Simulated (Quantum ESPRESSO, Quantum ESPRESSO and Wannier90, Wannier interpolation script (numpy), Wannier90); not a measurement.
# 2H TaSe2 monolayer: intrinsic spin Hall effect

Aim: the intrinsic spin Hall conductivity of 2H TaSe2 monolayer and its change with filling.

Main program and level: Quantum ESPRESSO and Wannier90; PBE, plane waves, spinors with spin–orbit coupling; Wannier interpolation.

Most raw output is cut from this account.

## Step 1: Starting point

The cell holds 3 atoms: 1 Ta and 2 Se. Cell: a = 3.695 Å, b = 3.695 Å, c = 16.760 Å, α = 90.0°, β = 90.0°, γ = 120.0°. own sheet built from covalent radii, 13 A of vacuum; start for a relaxation. Vacuum lies along c.

 

## Step 2: Coarse relaxation

The built sheet is only a guess, so atoms and in-plane cell are relaxed first, cheaply: no spin–orbit coupling and a coarse mesh. The height of the cell is held.

relax.in reads:

```
&control
  calculation = 'vc-relax', prefix = 'w', outdir = './tmp', pseudo_dir = './pseudo', forc_conv_thr = 2e-03, etot_conv_thr = 1e-5, nstep = 45
/
&system
  ibrav = 0, nat = 3, ntyp = 2
  ecutwfc = 77
  occupations = 'smearing', smearing = 'fd', degauss = 0.003675
/
&electrons
  conv_thr = 1e-09, mixing_beta = 0.4, electron_maxstep = 100
/
&ions
/
&cell
  cell_dofree = '2Dxy', press_conv_thr = 2.0
/
CELL_PARAMETERS angstrom
 3.6946000000 0.0000000000 0.0000000000
 -1.8473000000 3.1996170000 0.0000000000
 0.0000000000 0.0000000000 16.7600000000
ATOMIC_SPECIES
 Ta 1.0 Ta.upf
 Se 1.0 Se.upf
ATOMIC_POSITIONS crystal
 Ta 0.0000000000 0.0000000000 0.5000000000
 Se 0.3333333300 0.6666666700 0.6120534100
 Se 0.3333333300 0.6666666700 0.3879465900
K_POINTS automatic
 5 5 1 0 0 0
```

Command:

```bash
> OMP_NUM_THREADS=1 mpirun -n 4 pw.x -nk 4 -in relax.in > relax.out
```

Wall time 1.8 min (4 MPI ranks of Intel Xeon 6975P-C (Granite Rapids), shared host).

Over 11 geometries the lattice constant goes from 3.695 to 3.479 Å and the thickness between the outer atoms from 3.76 to 3.34 Å; the total force ends at 5.0e-4 eV/Å.

## Step 3: Relaxation

A finer mesh and a tighter force limit finish the relaxation; a new start also renews the basis for the changed cell.

relax.in reads:

```
&control
  calculation = 'vc-relax', prefix = 'w', outdir = './tmp', pseudo_dir = './pseudo', forc_conv_thr = 4e-04, etot_conv_thr = 1e-5, nstep = 45
/
&system
  ibrav = 0, nat = 3, ntyp = 2
  ecutwfc = 77
  occupations = 'smearing', smearing = 'fd', degauss = 0.003675
/
&electrons
  conv_thr = 1e-09, mixing_beta = 0.4, electron_maxstep = 100
/
&ions
/
&cell
  cell_dofree = '2Dxy', press_conv_thr = 0.5
/
CELL_PARAMETERS angstrom
 3.4789244163 0.0000000000 0.0000000000
 -1.7394622082 3.0128369224 0.0000000000
 0.0000000000 0.0000000000 16.7600000000
ATOMIC_SPECIES
 Ta 1.0 Ta.upf
 Se 1.0 Se.upf
ATOMIC_POSITIONS crystal
 Ta 0.0000000000 0.0000000000 0.5000000000
 Se 0.3333333333 0.6666666667 0.5996228567
 Se 0.3333333333 0.6666666667 0.4003771433
K_POINTS automatic
 7 7 1 0 0 0
```

The job ended after 59 s (4 MPI ranks; 3.9 min of CPU time).

Over 6 geometries the lattice constant goes from 3.479 to 3.463 Å and the thickness between the outer atoms from 3.34 to 3.36 Å; the total force ends at 0.0069 eV/Å.

## Step 4: Self-consistent run

Without spin–orbit coupling the spin Hall conductivity of a non-magnetic crystal vanishes, so the run uses two-component states. It also sets the energy scale for the windows of the Wannier step.

scf.in reads:

```
&control
  calculation = 'scf', prefix = 'w', outdir = './tmp', pseudo_dir = './pseudo'
/
&system
  ibrav = 0, nat = 3, ntyp = 2
  ecutwfc = 73
  occupations = 'smearing', smearing = 'fd', degauss = 0.003675
  nbnd = 59
  noncolin = .true., lspinorb = .true.
/
&electrons
  conv_thr = 1e-09, mixing_beta = 0.2, mixing_mode = 'plain', electron_maxstep = 100
/
CELL_PARAMETERS angstrom
 3.46288978 0.00000000 0.00000000
 -1.73144489 2.99895052 0.00000000
 0.00000000 0.00000000 16.76000000
ATOMIC_SPECIES
 Ta 1.0 Ta.upf
 Se 1.0 Se.upf
ATOMIC_POSITIONS crystal
 Ta 0.00000000 0.00000000 0.50000000
 Se 0.33333333 0.66666667 0.60023374
 Se 0.33333333 0.66666667 0.39976626
K_POINTS automatic
 9 9 1 0 0 0
```

Command:

```bash
> OMP_NUM_THREADS=1 mpirun -n 4 pw.x -nk 4 -in scf.in > scf.out
```

Wall time 65 s (4 MPI ranks).

Read from the output:

| Item | Value |
| --- | --- |
| Fermi energy | 1.072 eV |

The run, held to time reversal, converged; its Fermi energy lies at 1.07 eV on this program's zero.

## Step 5: States along a path

A path that lies mostly off the mesh serves as the test of the interpolation.

bands.in reads:

```
&control
  calculation = 'bands', prefix = 'w', outdir = './tmp', pseudo_dir = './pseudo', verbosity = 'low'
/
&system
  ibrav = 0, nat = 3, ntyp = 2
  ecutwfc = 73
  occupations = 'smearing', smearing = 'fd', degauss = 0.003675
  nbnd = 59
  noncolin = .true., lspinorb = .true.
/
&electrons
  conv_thr = 1e-09, mixing_beta = 0.2, mixing_mode = 'plain', electron_maxstep = 100, diago_full_acc = .true.
/
CELL_PARAMETERS angstrom
 3.46288978 0.00000000 0.00000000
 -1.73144489 2.99895052 0.00000000
 0.00000000 0.00000000 16.76000000
ATOMIC_SPECIES
 Ta 1.0 Ta.upf
 Se 1.0 Se.upf
ATOMIC_POSITIONS crystal
 Ta 0.00000000 0.00000000 0.50000000
 Se 0.33333333 0.66666667 0.60023374
 Se 0.33333333 0.66666667 0.39976626
K_POINTS crystal_b
4
 0.00000000 0.00000000 0.00000000 10
 0.50000000 -0.00000000 0.00000000 10
 0.33333333 0.33333333 0.00000000 10
 0.00000000 0.00000000 0.00000000 10
```

Command:

```bash
> OMP_NUM_THREADS=1 mpirun -n 4 pw.x -nk 4 -in bands.in > bands.out
```

Elapsed: 2 min, on 4 MPI ranks; 7.9 min of CPU time.

## Step 6: Non-self-consistent run

This interface needs every point of a uniform mesh, without symmetry, and many empty states for the outer window.

nscf.in reads:

```
&control
  calculation = 'nscf', prefix = 'w', outdir = './tmp', pseudo_dir = './pseudo', verbosity = 'low'
/
&system
  ibrav = 0, nat = 3, ntyp = 2
  ecutwfc = 73
  occupations = 'smearing', smearing = 'fd', degauss = 0.003675
  nbnd = 122
  noncolin = .true., lspinorb = .true.
  nosym = .true., noinv = .true.
/
&electrons
  conv_thr = 1e-09, mixing_beta = 0.2, mixing_mode = 'plain', electron_maxstep = 100, diago_full_acc = .true.
/
CELL_PARAMETERS angstrom
 3.46288978 0.00000000 0.00000000
 -1.73144489 2.99895052 0.00000000
 0.00000000 0.00000000 16.76000000
ATOMIC_SPECIES
 Ta 1.0 Ta.upf
 Se 1.0 Se.upf
ATOMIC_POSITIONS crystal
 Ta 0.00000000 0.00000000 0.50000000
 Se 0.33333333 0.66666667 0.60023374
 Se 0.33333333 0.66666667 0.39976626
K_POINTS crystal
25
 0.0000000000 0.0000000000 0.0000000000 0.04000000
 0.0000000000 0.2000000000 0.0000000000 0.04000000
 0.0000000000 0.4000000000 0.0000000000 0.04000000
 ... (the rest of the uniform mesh)
```

Command:

```bash
> OMP_NUM_THREADS=1 mpirun -n 4 pw.x -nk 4 -in nscf.in > nscf.out
```

It took 4.9 min on 4 MPI ranks; 19 min of CPU time.

## Step 7: The interface to Wannier90

Overlaps between neighbouring points give spreads and the position operator; the spin matrices serve the spin current.

pw2wan.in reads:

```
&inputpp
  outdir = './tmp', prefix = 'w', seedname = 'w'
  write_mmn = .true., write_amn = .true., write_spn = .true., spn_formatted = .true.
/
```

Command:

```bash
> OMP_NUM_THREADS=1 mpirun -n 4 pw2wannier90.x -in pw2wan.in > pw2wannier90.out
```

Elapsed: 30 s, on 4 MPI ranks; 2 min of CPU time.

## Step 8: Subspace and localisation

Wannier90 first disentangles the subspace, then fixes the gauge.

w.win reads:

```
num_wann = 28
num_bands = 94
exclude_bands = 1-28
dis_win_max = 21.96
dis_froz_max = 4.07
dis_num_iter = 200
dis_conv_tol = 1e-7
dis_mix_ratio = 0.8
num_iter = 200
conv_tol = 1e-6
conv_window = 4
num_print_cycles = 50
guiding_centres = true
spinors = true
spn_formatted = true
write_u_matrices = true
begin projections
f=0.000000,0.000000,0.500000:s;d
f=0.333333,0.666667,0.600234:s;p
f=0.333333,0.666667,0.399766:s;p
end projections
begin unit_cell_cart
ang
 3.46288978 0.00000000 0.00000000
 -1.73144489 2.99895052 0.00000000
 0.00000000 0.00000000 16.76000000
end unit_cell_cart
begin atoms_frac
Ta 0.00000000 0.00000000 0.50000000
Se 0.33333333 0.66666667 0.60023374
Se 0.33333333 0.66666667 0.39976626
end atoms_frac
mp_grid = 5 5 1
begin kpoints
 0.0000000000 0.0000000000 0.0000000000
 0.0000000000 0.2000000000 0.0000000000
 0.0000000000 0.4000000000 0.0000000000
 ... (the rest of the uniform mesh)
end kpoints
```

Command:

```bash
> OMP_NUM_THREADS=1 mpirun -n 4 wannier90.x w > wannier90.out
```

This step gave:

* gauge-invariant spread: 36.23 Å²
* diagonal spread: 0.03912 Å²
* off-diagonal spread: 5.986 Å²
* total spread: 42.25 Å²

## Step 9: Check of the interpolation

Before any sum the model is held against the path.

w.win reads:

```
(the same file with)
geninterp = true
```

Command:

```bash
> OMP_NUM_THREADS=1 postw90.x w > geninterp.out
```

Wannier model against the run's bands. The electronic bands at the labelled points (eV, zero at the Fermi level; # counts the bands kept):

```
  point     #9    #10    #11    #12    #13    #14   #15   #16
      Γ  -1.09  -1.09  -0.76  -0.76   0.67   0.67  2.99  2.99
halfway  -1.54  -1.54  -1.22  -1.21  -0.16  -0.16  2.63  2.64
      M  -1.65  -1.65  -0.94  -0.93  -0.29  -0.29  2.98  2.98
halfway  -2.44  -2.31  -1.62  -1.61   0.03   0.32  2.65  2.83
      K  -2.93  -2.71  -1.79  -1.74   0.46   0.85  2.07  2.08
halfway  -1.90  -1.66  -1.11  -0.96  -0.22   0.00  2.25  2.41
      Γ  -1.09  -1.09  -0.76  -0.76   0.67   0.67  2.99  2.99
```

The same for DFT:

```
point     #9    #10    #11    #12    #13    #14   #15   #16
    Γ  -1.09  -1.09  -0.76  -0.76   0.67   0.67  2.99  2.99
    M  -1.65  -1.65  -0.96  -0.96  -0.36  -0.36  3.00  3.00
    K  -2.90  -2.66  -1.81  -1.75   0.45   0.83  2.08  2.09
    Γ  -1.09  -1.09  -0.76  -0.76   0.67   0.67  2.99  2.99
```

Read from the output:

- miss along the path near the Fermi energy, r.m.s.: 0.0272 eV
- miss along the path near the Fermi energy, largest: 0.0793 eV

## Step 10: Sums over the zone

Now the model is summed over the zone. Several meshes show the convergence; the finer ones use the symmetry of the state to skip equivalent points.

A script takes Wannier90's subspace and gauge as they are, with no iterations of its own, and reads the exact spin matrices. Pairs of states closer than 0.02 eV are damped in the spin and orbital sums (the key broadening serves the optics alone). Meshes are rounded to multiples of the Wannier mesh, and the results are averaged over the point group, which imposes its zeros and equalities. The cell holds 16.8 Å along the normal, vacuum included. Logs give S/cm of that cell; tables and results give the sheet's conductance, and components with a current or field along the normal have no meaning.

berry.in reads:

```
seed = w
model = wannier90
reduce_mesh = true
fermi_energy = 1.07235
temperature = 300
threads = 4
electrons = 17
meshes = 55 55 1  115 115 1  175 175 1
outer_window = -13.18 21.96
frozen_window = -13.18 4.07
broadening = 0.1
plane = -0.5 -0.5 -0.0  1 0 0  0 1 0
plane_points = 61
node_window = 0.2
node_mesh = 14
```

Command:

```bash
> python berry.py berry.in
```

Wall time 5 s (4 threads); peak memory 0.19 GiB.

Counting electrons on the dense mesh moves the Fermi energy by -23 meV from the typed one; the mesh and smearing of the self-consistent run and the miss of the model all enter. All sums of the script use the moved value.

The model follows the run's bands within 1.5 eV of the Fermi energy to 27 meV r.m.s. and 79 meV at worst, inside the 50 and 400 meV that were set as limits.

On the meshes from coarse to fine the spin Hall component z:xy at 300 K reads -0.199, -0.201 and -0.201 (hbar/e) e²/h. The last step changes it by under 1 %, so at the Fermi energy the sum has settled for this model.

T = 300 K, mesh [175, 175, 1]. The spin Hall conductivity, z:xy by shift of the Fermi energy, zero at the neutral filling:

```
shift of the Fermi energy (eV)  spin Hall conductivity, z:xy ((hbar/e) e²/h)
                         -1.50                                         0.024
                         -1.40                                         -0.01
                         -1.35                                         0.023
                         -1.25                                         0.137
                         -1.20                                         0.231
                         -1.10                                         0.567
                         -1.00                                         0.856
                         -0.95                                         0.807
                         -0.85                                         0.452
                         -0.75                                         0.133
                         -0.70                                         0.066
                         -0.60                                         0.048
                         -0.55                                         0.048
                         -0.45                                         0.045
                         -0.35                                        -0.008
                         -0.30                                        -0.063
                         -0.20                                        -0.153
                         -0.10                                          -0.2
                         -0.05                                        -0.207
                          0.00                                        -0.201
                          0.05                                        -0.184
                          0.10                                         -0.17
                          0.20                                        -0.157
                          0.30                                        -0.156
                          0.35                                        -0.159
                          0.45                                         -0.17
                          0.55                                        -0.154
                          0.60                                        -0.133
                          0.70                                        -0.085
                          0.75                                        -0.056
                          0.85                                         0.009
                          0.95                                         0.032
                          1.00                                         0.033
                          1.10                                         0.033
                          1.20                                         0.033
                          1.25                                         0.033
                          1.35                                         0.033
                          1.40                                         0.033
                          1.50                                         0.033
```

Sign(Ω) log10(1 + |Ω|/Å²), Ω along z of the filled states over k along [1.0, 0.0, 0.0] and k along [0.0, 1.0, 0.0].

Ten even steps from '0' (-0.653) to '9' (0.653), each cell a mean:
```
533343454334323575553112345566
653222333332124574540111112545
565431112210124566540111111144
567653200100124577551111111114
567876420000124678865111111113
467998752111123678976521111111
467899975332233578997763111111
667899987544334567898776543135
558999987665444567789998755555
677788877665555556677888776646
655566665555555555566666666666
333333333334444444444433334443
353322111223344444433221112223
444442100012234555433210000144
468654322101234566554210001233
888888632200124667766420001235
888888874320123678888742100235
688888888431123578999975321234
588888888844224578998997643234
558888888954334578987788865434
454788888954524578766666777643
334456788644424676566545656664
```
Columns: k along [1.0, 0.0, 0.0] from -0.5 to 0.5; rows upwards: k along [0.0, 1.0, 0.0] from -0.5 to 0.5.

## Step 11: Spin Hall conductivity by postw90

postw90 gives one component by its own formula, as a check of size and sign.

w.win reads:

```
(the same file with)
berry = true
berry_task = shc
shc_method = qiao
berry_kmesh = 50 50 1
shc_alpha = 1
shc_beta = 2
shc_gamma = 3
kubo_adpt_smr = false
kubo_smr_fixed_en_width = 0.1
fermi_energy_min = 0.0724
fermi_energy_max = 2.0724
fermi_energy_step = 0.1
```

Command:

```bash
> OMP_NUM_THREADS=1 mpirun -n 4 postw90.x w > shc.out
```

T = 0 K, mesh [50, 50, 1]. The spin Hall conductivity, z:xy by shift of the Fermi energy, zero at the Fermi energy typed for the model:

```
shift of the Fermi energy (eV)  spin Hall conductivity, z:xy ((hbar/e) e²/h)
                        -1.000                                         0.815
                        -0.900                                         0.545
                        -0.800                                         0.156
                        -0.700                                         0.035
                        -0.600                                         0.035
                        -0.500                                         0.041
                        -0.400                                         0.016
                        -0.300                                        -0.095
                        -0.200                                        -0.175
                        -0.100                                        -0.218
                         0.000                                        -0.205
                         0.100                                        -0.171
                         0.200                                         -0.17
                         0.300                                        -0.169
                         0.400                                        -0.187
                         0.500                                        -0.185
                         0.600                                        -0.133
                         0.700                                        -0.084
                         0.800                                        -0.017
                         0.900                                         0.016
                         1.000                                         0.016
```

The scan is centred on the Fermi energy typed for the model. At zero temperature and on this coarse mesh it is a rough check: at zero shift it gives -0.205 against -0.201 from the script's dense sum, whose Fermi energy is moved by -23 meV.

## Step 12: By hand

The log gives -46.4 (ħ/e) × S/cm for a cell 16.76 Å high. A sheet's conductance is that value times the height: -46.4 S/cm × 16.76×10⁻⁸ cm = -0.778×10⁻⁵ S. One quantum is e²/h = 3.874×10⁻⁵ S, so the sheet carries -0.201 (ħ/e) × e²/h, whatever the vacuum.

## Step 13: Summary of results

```json
{
 "spin Hall conductivity z:xy (spin:current,field) at 300 K": "-0.201 (hbar/e) e²/h",
 "Wannier functions": "28, miss along the path 27 meV r.m.s. near the Fermi energy"
}
```

What this shows: The spin Hall conductivity z:xy is -0.201 (hbar/e) e²/h. The curvature on the map reaches about 4.8 Å². Only the intrinsic part is computed; wherever there are carriers, scattering adds side-jump and skew parts of either sign.

[Logs and program files are shortened in this print: banners, set-up blocks, solver, clock and traceback lines can be left out without a mark of their own.]

[Logs are printed without paths, hosts, clocks, repeated set-up lines and the standing remarks that a program may print on its own settings, such as how far it seeks lower states.]

[Hosts, paths, dates, database ids (printed as entryN), source tags and the programs' standing remarks are cut or masked in the printed files.]

[Where a cell is said to come from a database of computed structures, the database is the Materials Project.]

[Lattice constants of own cells that a recipe calls measured were typed without a cited source.]

[This study's Quantum ESPRESSO runs used version 7.5.]
